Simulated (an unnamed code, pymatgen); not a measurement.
## MgZn2C2: calculated diffraction lines

```cif
data_sample
_cell_length_a 3.45815
_cell_length_b 3.45815
_cell_length_c 5.53132
_cell_angle_alpha 90.0000
_cell_angle_beta 90.0000
_cell_angle_gamma 120.0000
_space_group_name_H-M_alt 'P-3m1'
_space_group_IT_number 164
loop_
_space_group_symop_operation_xyz
  'x,y,z'
  '-x,-y,-z'
  '-y,x-y,z'
  'y,-x+y,-z'
  '-x+y,-x,z'
  'x-y,x,-z'
  'y,x,-z'
  '-y,-x,z'
  'x-y,-y,-z'
  '-x+y,y,z'
  '-x,-x+y,-z'
  'x,x-y,z'
loop_
_atom_site_label
_atom_site_type_symbol
_atom_site_fract_x
_atom_site_fract_y
_atom_site_fract_z
_atom_site_occupancy
  Zn1 Zn 0.333333 0.666667 0.65505 1
  Mg1 Mg 0.000000 0.000000 0.000000 1
  C1 C 0.333333 0.666667 0.25620 1
```

A made-up structure: cell and coordinates come from a PBEsol relaxation of a made-up starting structure.

Give the powder pattern for Co Kα (mean) X-rays, λ = 1.79026 Å, 2θ from 10° to 90° (lines of intensity 0.1 or more; no thermal factor).

```
2θ (°)   d (Å)      I  hkl
18.626  5.5313   28.3  001
34.782  2.9948   20.3  100
37.769  2.7657    4.0  002
39.740  2.6336  100.0  101
52.279  2.0318   66.2  012
58.089  1.8438   13.4  003
62.355  1.7291   40.0  110
65.694  1.6503    6.0  111
69.517  1.5701    6.2  013
73.422  1.4974    2.1  200
75.257  1.4661    2.5  112
76.530  1.4454   15.3  021
80.679  1.3828    0.7  004
85.652  1.3168   15.8  202
```

The strongest lines are 101 at 39.74°, 012 at 52.28° and 110 at 62.35°. These are simulated lines (pymatgen; kinematic powder X-ray diffraction, neutral independent atoms without anomalous dispersion, Lorentz-polarisation factor of an unpolarised beam without monochromator). In this Laue class inequivalent planes fall at the same angle; a line is named by one strong member, which may differ between radiations.

Intensity goes as |F|² × multiplicity × Lorentz-polarisation factor, with F = Σ f exp(−B s²) × Σ exp 2πi(hx + ky + lz) over the elements, s = sin θ/λ (f in electrons):

| hkl | s (Å⁻¹) | Zn: f·T × phase sum | Mg: f·T × phase sum | C: f·T × phase sum | abs F | m | LP | I |
| --- | --- | --- | --- | --- | --- | --- | --- | --- |
| 101 | 0.190 | 24.67 × (1.99) | 8.89 × (1.00) | 3.71 × (-1.69) | 51.8 | 6 | 14.6 | 100.0 |
| 100 | 0.167 | 25.51 × (-1.00) | 9.23 × (1.00) | 4.05 × (-1.00) | 20.3 | 6 | 19.6 | 20.6 |
| 004 | 0.362 | 18.63 × (-1.46) | 6.71 × (1.00) | 2.10 × (1.98) | 16.3 | 2 | 3.2 | 0.7 |

For 101, |F| is 79 % of what all atoms in phase would give; for 004 it is 34 %.

Give the powder pattern for neutrons of λ = 2.41 Å, 2θ from 10° to 145° (lines of intensity 1 or more; isotropic B of 0.99 Å² (Zn), 1.32 Å² (Mg) and 1.11 Å² (C)).

| 2θ (°) | d (Å) | I | hkl |
| --- | --- | --- | --- |
| 47.451 | 2.9948 | 14.4 | 100 |
| 51.660 | 2.7657 | 12.4 | 002 |
| 54.458 | 2.6336 | 40.8 | 011 |
| 72.750 | 2.0318 | 76.4 | 012 |
| 81.620 | 1.8438 | 13.2 | 003 |
| 88.358 | 1.7291 | 100.0 | 110 |
| 100.256 | 1.5701 | 36.6 | 103 |
| 107.166 | 1.4974 | 4.8 | 200 |
| 110.550 | 1.4661 | 28.0 | 112 |
| 112.958 | 1.4454 | 16.1 | 201 |
| 121.244 | 1.3828 | 3.1 | 004 |
| 132.439 | 1.3168 | 53.1 | 202 |

The strongest lines are 110 at 88.36°, 012 at 72.75° and 202 at 132.44°. These are simulated lines (pymatgen; kinematic powder neutron diffraction, constant wavelength, bound coherent scattering lengths of natural elements, Lorentz factor 1/(sin² θ cos θ), nuclear scattering alone). In this Laue class inequivalent planes fall at the same angle; a line is named by one strong member, which may differ between radiations.

Intensity goes as |F|² × multiplicity × Lorentz factor, with F = Σ b exp(−B s²) × Σ exp 2πi(hx + ky + lz) over the elements, s = sin θ/λ (b in fm):

| hkl | s (Å⁻¹) | Zn: b·T × phase sum | Mg: b·T × phase sum | C: b·T × phase sum | abs F | m | L | I |
| --- | --- | --- | --- | --- | --- | --- | --- | --- |
| 110 | 0.289 | 5.23 × (2.00) | 4.81 × (1.00) | 6.06 × (2.00) | 27.4 | 6 | 2.9 | 100.0 |
| 112 | 0.341 | 5.06 × (-0.74) | 4.61 × (1.00) | 5.84 × (-1.99) | 10.8 | 12 | 2.6 | 28.0 |
| 003 | 0.271 | 5.28 × (1.95) | 4.88 × (1.00) | 6.13 × (0.23) | 16.6 | 2 | 3.1 | 13.2 |

For 110, |F| is 100 % of what all atoms in phase would give; for 112 it is 41 %.

Scattering powers: Zn Z = 30, b = 5.68 fm, Mg Z = 12, b = 5.375 fm and C Z = 6, b = 6.646 fm.

Wall times of the underlying runs (MgZn2C2), all on 4 threads of Arm Neoverse V2, shared host:

| program | run | level | atoms | k-mesh | cutoff | wall time |
| --- | --- | --- | --- | --- | --- | --- |
| pymatgen | X-ray powder pattern | – | – | – | – | 1.1 s |
| pymatgen | neutron powder pattern | – | – | – | – | 1.1 s |
| unnamed code | cell relaxation | PBEsol | 5 | 9×9×5 | 420 eV | 11 s |

[Logs are printed without paths, hosts, clocks, repeated set-up lines and the standing remarks that a program may print on its own settings, such as how far it seeks lower states.]

[A formula made up here can match a known compound.]
